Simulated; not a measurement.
# Al(111) with 4 thermally displaced layers, 2x2: scattering by thermal displacements, part 2 of 2

How much do lattice vibrations at 80 K scatter the electrons of Al? Layers with random displacements are laid between perfect leads, and the resistance is followed against their length. The measured value for the pure metal at this temperature is 0.245 µΩ cm (CRC Handbook of Chemistry and Physics, 84th ed., 2003, Electrical Resistivity of Pure Metals).

unnamed code; plane-wave DFT, PBE, PAW files; ballistic transport by layer matching (Landauer), zero bias; PAW set soft_1.

So far, open channels per spin nearest the Fermi level: step 2 (with 4 displaced layers) 5.41.

### Step 3. With 8 displaced layers

Each atom of 8 layers is moved at random, by amounts drawn from a normal law 0.0621 Å wide in each direction from the Debye model (428 K) at 80 K. A fresh draw is used; the growth of the resistance with length is what counts.

System of this step: Al(111) with 8 thermally displaced layers, 2x2. The cell holds 56 atoms: 56 Al. Cell: a = 5.725 Å, b = 5.725 Å, c = 32.761 Å, α = 87.5°, β = 92.5°, γ = 120.0°. It derives from Al. Regions: lead, 24 atoms (24 Al); scattering region, 32 atoms (32 Al). The structure is stacked along c, and the current runs across the ab planes.

The input, input.yaml:

```yaml
crystal:
  lattice:
    - [5.7246940741, 0.0, 0.0]
    - [-2.862347037, 4.957730497, 0.0]
    - [-1.4311735185, 0.8262884162, 32.7193519684]
  atoms:
    - { symbol: Al, position: [0.005952381, 0.994047619, 0.0357142857] }
    - { symbol: Al, position: [0.005952381, 0.494047619, 0.0357142857] }
    - { symbol: Al, position: [0.505952381, 0.994047619, 0.0357142857] }
    - { symbol: Al, position: [0.505952381, 0.494047619, 0.0357142857] }
    - { symbol: Al, position: [0.1845238095, 0.3154761905, 0.1071428571] }
    - { symbol: Al, position: [0.1845238095, 0.8154761905, 0.1071428571] }
    - { symbol: Al, position: [0.6845238095, 0.3154761905, 0.1071428571] }
    - { symbol: Al, position: [0.6845238095, 0.8154761905, 0.1071428571] }
    - { symbol: Al, position: [0.3630952381, 0.1369047619, 0.1785714286] }
    - { symbol: Al, position: [0.3630952381, 0.6369047619, 0.1785714286] }
    - { symbol: Al, position: [0.8630952381, 0.1369047619, 0.1785714286] }
    - { symbol: Al, position: [0.8630952381, 0.6369047619, 0.1785714286] }
    - { symbol: Al, position: [0.0412286263, 0.9653655478, 0.2492781035] }
    - { symbol: Al, position: [0.0523980567, 0.4707830422, 0.248966633] }
    - { symbol: Al, position: [0.5655379461, 0.9783193516, 0.2520492979] }
    - { symbol: Al, position: [0.5619046158, 0.471366865, 0.2542817659] }
    - { symbol: Al, position: [0.2224595204, 0.2795971254, 0.3225739782] }
    - { symbol: Al, position: [0.2003670374, 0.7605736923, 0.3197534833] }
    - { symbol: Al, position: [0.7267604818, 0.2861774202, 0.3185107562] }
    - { symbol: Al, position: [0.6977528978, 0.7758589285, 0.3210714191] }
    - { symbol: Al, position: [0.4028718276, 0.1092163176, 0.3951909149] }
    - { symbol: Al, position: [0.404808841, 0.6092164809, 0.3907771624] }
    - { symbol: Al, position: [0.8877319425, 0.1039410833, 0.3941194549] }
    - { symbol: Al, position: [0.9106555783, 0.6083716432, 0.3943464265] }
    - { symbol: Al, position: [0.0749581265, 0.9008896808, 0.4628914045] }
    - { symbol: Al, position: [0.0855822698, 0.430576308, 0.4614139851] }
    - { symbol: Al, position: [0.5872904625, 0.9171923325, 0.4638442988] }
    - { symbol: Al, position: [0.5845974805, 0.4324685394, 0.4615639733] }
    - { symbol: Al, position: [0.2669379885, 0.2452603943, 0.5342503754] }
    - { symbol: Al, position: [0.2390608233, 0.7168554855, 0.5344843443] }
    - { symbol: Al, position: [0.7533795377, 0.2352642625, 0.5350913316] }
    - { symbol: Al, position: [0.754985583, 0.7443309599, 0.5376526541] }
    - { symbol: Al, position: [0.4327948618, 0.0620472761, 0.6081658391] }
    - { symbol: Al, position: [0.4550792026, 0.5610178809, 0.6081168822] }
    - { symbol: Al, position: [0.9260435185, 0.0821317893, 0.6083951423] }
    - { symbol: Al, position: [0.9482907314, 0.5650660156, 0.6051623671] }
    - { symbol: Al, position: [0.1271614914, 0.8966239341, 0.6769247693] }
    - { symbol: Al, position: [0.0998674215, 0.3925883986, 0.6782459251] }
    - { symbol: Al, position: [0.6374327345, 0.8793731512, 0.6775675959] }
    - { symbol: Al, position: [0.6011766564, 0.3663164891, 0.6768828961] }
    - { symbol: Al, position: [0.3084998098, 0.206879232, 0.7488445632] }
    - { symbol: Al, position: [0.281706839, 0.7154006921, 0.7512502229] }
    - { symbol: Al, position: [0.7921080029, 0.2033584037, 0.7505802704] }
    - { symbol: Al, position: [0.7917386096, 0.6996021928, 0.7511819188] }
    - { symbol: Al, position: [0.4702380952, 0.0297619048, 0.8214285714] }
    - { symbol: Al, position: [0.4702380952, 0.5297619048, 0.8214285714] }
    - { symbol: Al, position: [0.9702380952, 0.0297619048, 0.8214285714] }
    - { symbol: Al, position: [0.9702380952, 0.5297619048, 0.8214285714] }
    - { symbol: Al, position: [0.1488095238, 0.8511904762, 0.8928571429] }
    - { symbol: Al, position: [0.1488095238, 0.3511904762, 0.8928571429] }
    - { symbol: Al, position: [0.6488095238, 0.8511904762, 0.8928571429] }
    - { symbol: Al, position: [0.6488095238, 0.3511904762, 0.8928571429] }
    - { symbol: Al, position: [0.3273809524, 0.1726190476, 0.9642857143] }
    - { symbol: Al, position: [0.3273809524, 0.6726190476, 0.9642857143] }
    - { symbol: Al, position: [0.8273809524, 0.1726190476, 0.9642857143] }
    - { symbol: Al, position: [0.8273809524, 0.6726190476, 0.9642857143] }
kpoints:
  mp_grid: { grid: [5, 5, 1] }
hamiltonian:
  xc: pbe
  pseudopotentials: { kind: paw, paw: { folder: soft_1 } }
scf:
  occupations: { method: fermi_dirac, width: 0.1 }
output:
  transmission:
    leads: [[0, 4]]
    kmesh: [10, 10]
    e_range: [-0.05, 0.05]
    de: 0.05
  write_potential: true
  write_density: true
  volumetric_format: npy
```

On the command line:

```console
$ dft run input.yaml --threads 4 --pin off --max-ram 15360MiB --backend cpu --events-out ev --progress --plain --runs-dir out
```

Numbers of over 12 decimals in the logs are rounded to 6 here.

The log of the run:

```text
[...]
Crystal: 56 atoms, lattice volume = 928.624 Å³
Basis set: ecut = 420 eV, 18271 PW (Γ)
Bands: 140, of which v1, the nominal top of the filled ones, is band 84 counted from 1 (83 counted from 0)
Symmetry: 1 space group operations
[...]
k-points: 13 of 25 (time reversal used)
[...]
SCF iter   1: F=—  HF=-30101.481873 eV  |F-HF|=—  |Δ(HF+E_count)|=         —  Δρ=2.29e-2  dr2=5.99e0  ethr=3.10e-3  ⟨swp⟩=7.3  Hψ=8840  notcnv=0  defer=50
[...]
SCF iter   7: F=-30099.441932 eV  HF=-30099.441932 eV  |F-HF|=1.03e-8  |Δ(HF+E_count)|=   5.01e-9  Δρ=8.71e-7  dr2=1.68e-8  ethr=5.95e-11  ⟨swp⟩=12.6  Hψ=7104  notcnv=0
SCF 1 converged in 7 iterations: F = -30099.441932 eV  dr2 = 1.68e-8
[...]
transmission: 222 of 2132 steps passed
transmission: 432 of 2132 steps passed
[...]
transmission: 2132 of 2132 steps passed
SCF converged after 7 iterations
Free energy (F): -30099.441932 eV
[...]
Internal energy: -30098.531037 eV  (E = F + TS)
E sigma→0 (E₀):  -30098.986485 eV
Entropy (-TS):   -0.910895 eV (-16.266 meV/atom)
Fermi energy:    7.941924 eV
[...]
--- Band table (eV; the first three rows and the last of 13) ---
  k-point 0: bands = [... 80 lower, 6.5526, 6.5720, 6.5831, 7.0768, 7.1003, 7.1059, 7.1152, 7.1802, ... 52 higher]
  k-point 1: bands = [... 80 lower, 6.9465, 7.0916, 7.1256, 7.1380, 7.1620, 7.6675, 7.6945, 7.7095, ... 52 higher]
  k-point 2: bands = [... 80 lower, 7.9606, 8.0445, 8.0915, 8.1244, 8.1610, 8.1982, 8.2336, 8.2963, ... 52 higher]
  k-point 12: bands = [... 80 lower, 7.7539, 7.9367, 7.9511, 7.9797, 7.9990, 8.0069, 8.0289, 8.0412, ... 52 higher]
--- Transmission ---
  basis      : 253 plane waves across, 41 finite elements along
  points     : 52, standing for a mesh of 10 x 10
[...]
channels       : 5.490000e0 a spin
[...]
junction   : crystal 0 to crystal 0, 0.70 to 31.08 Å
    transmission   : 5.102754e0 a spin
[...]
```

Wall time 4.6 min (4 threads of Intel Xeon Platinum 8559C (Emerald Rapids), shared host); peak memory 3.1 GiB.

This step gave:

```yaml
free_energy: -30099.4419 eV
energy_at_zero_smearing: -30098.9865 eV
fermi_energy: 7.942 eV
transmission_per_spin_nearest_the_fermi_level: 5.103
open_channels_per_spin_nearest_the_fermi_level: 5.49
step_of_the_lead_s_potential: 3.8 meV
```

Per spin. Table of transmission, zone mean by energy, zero at the Fermi level:

| energy (eV) | transmission, zone mean |
| --- | --- |
| -0.0500 | 4.95 |
| 0.0000 | 5.10 |
| 0.0500 | 5.22 |

Over the solved energies the transmission per spin lies between 4.95 and 5.22, out of 5.44 channels of the lead on average (up to 5.59).

### Step 4. With 12 displaced layers

Each atom of 12 layers is moved at random, by amounts drawn from a normal law 0.0621 Å wide in each direction from the Debye model (428 K) at 80 K. A fresh draw is used; the growth of the resistance with length is what counts.

System of this step: Al(111) with 12 thermally displaced layers, 2x2. The cell holds 72 atoms: 72 Al. Its edges and angles: a = 5.725 Å, b = 5.725 Å, c = 42.068 Å, α = 90.0°, β = 90.0°, γ = 120.0°. It derives from Al. Regions: lead, 24 atoms (24 Al); scattering region, 48 atoms (48 Al). The structure is stacked along c, and the current runs across the ab planes.

The input, input.yaml:

```yaml
crystal:
  lattice:
    - [5.7246940741, 0.0, 0.0]
    - [-2.862347037, 4.957730497, 0.0]
    - [0.0, 0.0, 42.0677382451]
  atoms:
    - { symbol: Al, position: [0.0, 0.0, 0.0277777778] }
    - { symbol: Al, position: [0.0, 0.5, 0.0277777778] }
    - { symbol: Al, position: [0.5, 0.0, 0.0277777778] }
    - { symbol: Al, position: [0.5, 0.5, 0.0277777778] }
    - { symbol: Al, position: [0.1666666667, 0.3333333333, 0.0833333333] }
    - { symbol: Al, position: [0.1666666667, 0.8333333333, 0.0833333333] }
    - { symbol: Al, position: [0.6666666667, 0.3333333333, 0.0833333333] }
    - { symbol: Al, position: [0.6666666667, 0.8333333333, 0.0833333333] }
    - { symbol: Al, position: [0.3333333333, 0.1666666667, 0.1388888889] }
    - { symbol: Al, position: [0.3333333333, 0.6666666667, 0.1388888889] }
    - { symbol: Al, position: [0.8333333333, 0.1666666667, 0.1388888889] }
    - { symbol: Al, position: [0.8333333333, 0.6666666667, 0.1388888889] }
    - { symbol: Al, position: [0.9689601837, 0.9838434546, 0.1939955172] }
    - { symbol: Al, position: [0.991525808, 0.4854070647, 0.1949300117] }
    - { symbol: Al, position: [0.5142849855, 0.0056534179, 0.1947761048] }
    - { symbol: Al, position: [0.5115249255, 0.5050693083, 0.1927569873] }
    - { symbol: Al, position: [0.172560602, 0.3495187322, 0.2483197786] }
    - { symbol: Al, position: [0.1649042565, 0.8284560861, 0.2486735155] }
    - { symbol: Al, position: [0.6563199343, 0.3345995247, 0.2504658147] }
    - { symbol: Al, position: [0.6609586701, 0.8152087309, 0.2495734902] }
    - { symbol: Al, position: [0.3430196176, 0.1785338791, 0.306548942] }
    - { symbol: Al, position: [0.3492360256, 0.6804180913, 0.3067726008] }
    - { symbol: Al, position: [0.8248482896, 0.1673941454, 0.3045021524] }
    - { symbol: Al, position: [0.7969490912, 0.6455985343, 0.3086411737] }
    - { symbol: Al, position: [0.9738209271, 0.971897653, 0.3602472079] }
    - { symbol: Al, position: [0.0162205525, 0.4994365036, 0.3617139059] }
    - { symbol: Al, position: [0.496544198, 0.998956814, 0.3629821231] }
    - { symbol: Al, position: [0.5080997126, 0.4989189298, 0.3624281557] }
    - { symbol: Al, position: [0.1769561703, 0.3305863239, 0.4170654691] }
    - { symbol: Al, position: [0.1652369242, 0.8249569619, 0.4183666728] }
    - { symbol: Al, position: [0.6609711825, 0.325568954, 0.4141912872] }
    - { symbol: Al, position: [0.6624908842, 0.8524528696, 0.4149826372] }
    - { symbol: Al, position: [0.3356951285, 0.1620648869, 0.4729775232] }
    - { symbol: Al, position: [0.3350061385, 0.6569367746, 0.4717910978] }
    - { symbol: Al, position: [0.8351296801, 0.1681023991, 0.4721801093] }
    - { symbol: Al, position: [0.8338773956, 0.6745556308, 0.4741677622] }
    - { symbol: Al, position: [0.0012285907, 0.99072315, 0.5283626481] }
    - { symbol: Al, position: [0.0035562753, 0.5057860169, 0.5305028631] }
    - { symbol: Al, position: [0.49760552, 0.9998558353, 0.5264681076] }
    - { symbol: Al, position: [0.4932967086, 0.4928663146, 0.5301409477] }
    - { symbol: Al, position: [0.1663820293, 0.3261649591, 0.5861834229] }
    - { symbol: Al, position: [0.1576476011, 0.8441283175, 0.5848344648] }
    - { symbol: Al, position: [0.6712600458, 0.3300600726, 0.5831421993] }
    - { symbol: Al, position: [0.6678648714, 0.843185926, 0.5798931963] }
    - { symbol: Al, position: [0.3287361835, 0.1685711233, 0.6380304282] }
    - { symbol: Al, position: [0.3120821412, 0.66362307, 0.6377734042] }
    - { symbol: Al, position: [0.8507774646, 0.1841816141, 0.638991373] }
    - { symbol: Al, position: [0.8111094585, 0.6642076194, 0.6375238262] }
    - { symbol: Al, position: [0.0180033673, 0.0212005956, 0.6949133275] }
    - { symbol: Al, position: [0.0315836684, 0.5189833202, 0.6954733138] }
    - { symbol: Al, position: [0.491971362, 0.002618185, 0.6924662792] }
    - { symbol: Al, position: [0.5139892962, 0.5029922565, 0.6966584753] }
    - { symbol: Al, position: [0.1599208261, 0.310718656, 0.7511635042] }
    - { symbol: Al, position: [0.1896681388, 0.8560098871, 0.7487801732] }
    - { symbol: Al, position: [0.6595751643, 0.3359893785, 0.7486579822] }
    - { symbol: Al, position: [0.6473267027, 0.8213935723, 0.7540321168] }
    - { symbol: Al, position: [0.3223283578, 0.1554986158, 0.8050654473] }
    - { symbol: Al, position: [0.343312128, 0.6841804352, 0.8071066651] }
    - { symbol: Al, position: [0.8439398014, 0.1685112285, 0.8059382448] }
    - { symbol: Al, position: [0.8187126778, 0.6490659016, 0.808715667] }
    - { symbol: Al, position: [0.0, 0.0, 0.8611111111] }
    - { symbol: Al, position: [0.0, 0.5, 0.8611111111] }
    - { symbol: Al, position: [0.5, 0.0, 0.8611111111] }
    - { symbol: Al, position: [0.5, 0.5, 0.8611111111] }
    - { symbol: Al, position: [0.1666666667, 0.3333333333, 0.9166666667] }
    - { symbol: Al, position: [0.1666666667, 0.8333333333, 0.9166666667] }
    - { symbol: Al, position: [0.6666666667, 0.3333333333, 0.9166666667] }
    - { symbol: Al, position: [0.6666666667, 0.8333333333, 0.9166666667] }
    - { symbol: Al, position: [0.3333333333, 0.1666666667, 0.9722222222] }
    - { symbol: Al, position: [0.3333333333, 0.6666666667, 0.9722222222] }
    - { symbol: Al, position: [0.8333333333, 0.1666666667, 0.9722222222] }
    - { symbol: Al, position: [0.8333333333, 0.6666666667, 0.9722222222] }
kpoints:
  mp_grid: { grid: [5, 5, 1] }
hamiltonian:
  xc: pbe
  pseudopotentials: { kind: paw, paw: { folder: soft_1 } }
scf:
  occupations: { method: fermi_dirac, width: 0.1 }
output:
  transmission:
    leads: [[0, 4]]
    kmesh: [10, 10]
    e_range: [-0.05, 0.05]
    de: 0.05
  write_potential: true
  write_density: true
  volumetric_format: npy
```

The log of the run:

```text
[...]
Crystal: 72 atoms, lattice volume = 1193.945 Å³
Basis set: ecut = 420 eV, 23469 PW (Γ)
Bands: 180, of which v1, the nominal top of the filled ones, is band 108 counted from 1 (107 counted from 0)
Symmetry: 1 space group operations
[...]
k-points: 13 of 25 (time reversal used)
[...]
SCF iter   1: F=—  HF=-38701.728056 eV  |F-HF|=—  |Δ(HF+E_count)|=         —  Δρ=2.31e-2  dr2=7.91e0  ethr=3.10e-3  ⟨swp⟩=6.4  Hψ=10743  notcnv=0  defer=101
[...]
SCF iter   7: F=-38698.979097 eV  HF=-38698.979097 eV  |F-HF|=1.83e-8  |Δ(HF+E_count)|=   1.24e-8  Δρ=1.24e-6  dr2=3.52e-8  ethr=4.63e-11  ⟨swp⟩=13.5  Hψ=10066  notcnv=0
SCF 1 converged in 7 iterations: F = -38698.979097 eV  dr2 = 3.52e-8
[...]
transmission: 273 of 2704 steps passed
transmission: 549 of 2704 steps passed
[...]
transmission: 2704 of 2704 steps passed
SCF converged after 7 iterations
Free energy (F): -38698.979097 eV
[...]
Internal energy: -38697.746106 eV  (E = F + TS)
E sigma→0 (E₀):  -38698.362601 eV
Entropy (-TS):   -1.232992 eV (-17.125 meV/atom)
Fermi energy:    7.956350 eV
[...]
--- Band table (eV; the first three rows and the last of 13) ---
  k-point 0: bands = [... 104 lower, 6.5925, 6.5969, 6.6164, 6.8301, 6.8508, 6.8590, 6.8676, 6.8857, ... 68 higher]
  k-point 1: bands = [... 104 lower, 6.9257, 6.9538, 7.1303, 7.1543, 7.1693, 7.2039, 7.2509, 7.4247, ... 68 higher]
  k-point 2: bands = [... 104 lower, 8.0146, 8.0402, 8.0611, 8.0737, 8.1091, 8.1147, 8.1590, 8.1897, ... 68 higher]
  k-point 12: bands = [... 104 lower, 7.7413, 7.9205, 7.9381, 7.9625, 8.0027, 8.0213, 8.0340, 8.0524, ... 68 higher]
--- Transmission ---
  basis      : 253 plane waves across, 52 finite elements along
  points     : 52, standing for a mesh of 10 x 10
[...]
channels       : 5.590000e0 a spin
[...]
junction   : crystal 0 to crystal 0, 0.70 to 40.43 Å
    transmission   : 5.047543e0 a spin
[...]
```

Run time: 5.4 min. Hardware: 4 threads; peak memory 4.9 GiB; 18 min of CPU time.

Numbers from this step:

```
free energy                                    : -38698.9791 eV
energy at zero smearing                        : -38698.3626 eV
Fermi energy                                   : 7.956 eV
transmission per spin nearest the Fermi level  : 5.048
open channels per spin nearest the Fermi level : 5.59
step of the lead's potential                   : 5.1 meV
```

Per spin. The transmission, zone mean by energy, zero at the Fermi level:

```csv
energy (eV),"transmission, zone mean"
-0.0500,4.90
0.0000,5.05
0.0500,5.04
```

Over the solved energies the transmission per spin lies between 4.90 and 5.05, out of 5.49 channels of the lead on average (up to 5.59).

### Step 5. Resistance against length

This step: plane-wave DFT, PBE, PAW files; ballistic transport by layer matching (Landauer), zero bias; resistivity from the slope of the area resistance; PAW set soft_1.

Numbers from this step:

```
resistivity           : 2.712 µΩ cm
intercept             : -0.008415 fΩ m²
scatter about the fit : 0.002540 fΩ m²
```

Resistance, by row:

| run | length (Å) | T | channels N | RA (fΩ m²) |
| --- | --- | --- | --- | --- |
| n4 | 9.348 | 5.311 | 5.43 | 0.01514 |
| n8 | 18.7 | 5.09 | 5.437 | 0.04588 |
| n12 | 28.05 | 4.997 | 5.49 | 0.06584 |

The area resistance by length of the displaced region:

```csv
length of the displaced region (Å),area resistance (fΩ m²)
9.35,0.0151
18.70,0.0459
28.05,0.0658
```

The area resistance goes from 0.015 to 0.066 fΩ m² between 9.3 and 28.0 Å, a slope of 2.7 µΩ cm.

By hand from the end points: (0.06584 − 0.01514) fΩ m² / (28.05 − 9.35) Å = 2.7 µΩ cm, since 1 fΩ m² per Å is 1000 µΩ cm.

### Step 6. Outcome

| Quantity | Value |
| --- | --- |
| resistivity from the slope | 2.71 µΩ cm |
| area resistance over 9.35 Å | 0.0151 fΩ m² |
| area resistance over 18.7 Å | 0.0459 fΩ m² |
| area resistance over 28.0 Å | 0.0658 fΩ m² |

In words: The slope gives 2.7 µΩ cm. The points scatter by 0.0025 fΩ m² about the line, with one random draw a length in a 2x2 cell, so the slope is a rough value. The mean square of the displacements drawn is 0.78, 0.91 and 1.0 of the nominal one at the three lengths; with each resistance scaled back by that, the slope is 2.4 µΩ cm, the value used below. The lead's own channel count moves between the runs (5.43, 5.44 and 5.49), which shifts RA and the slope too. Read with a model of isotropic scattering on a spherical Fermi surface and the lead's 1.5×10¹⁵ S/m², this slope means a mean free path near 252 Å; over these lengths the model's slope is 1.19 times its bulk resistivity, which would be 2.0 µΩ cm. This far under the Debye temperature the model doesn't describe a real metal: frozen displacements count zero-point motion as scattering and turn electrons through all angles, while in the metal the short-wave phonons freeze out. The measured value is 0.245 µΩ cm (CRC Handbook of Chemistry and Physics, 84th ed., 2003, Electrical Resistivity of Pure Metals); the scaled slope is 9.8 times that and the corrected value 8.2: clearly high.

[Logs are printed without paths, hosts, clocks, repeated set-up lines and the standing remarks that a program may print on its own settings, such as how far it seeks lower states.]

[Hosts, paths, dates, database ids (printed as entryN), source tags and the programs' standing remarks are cut or masked in the printed files.]
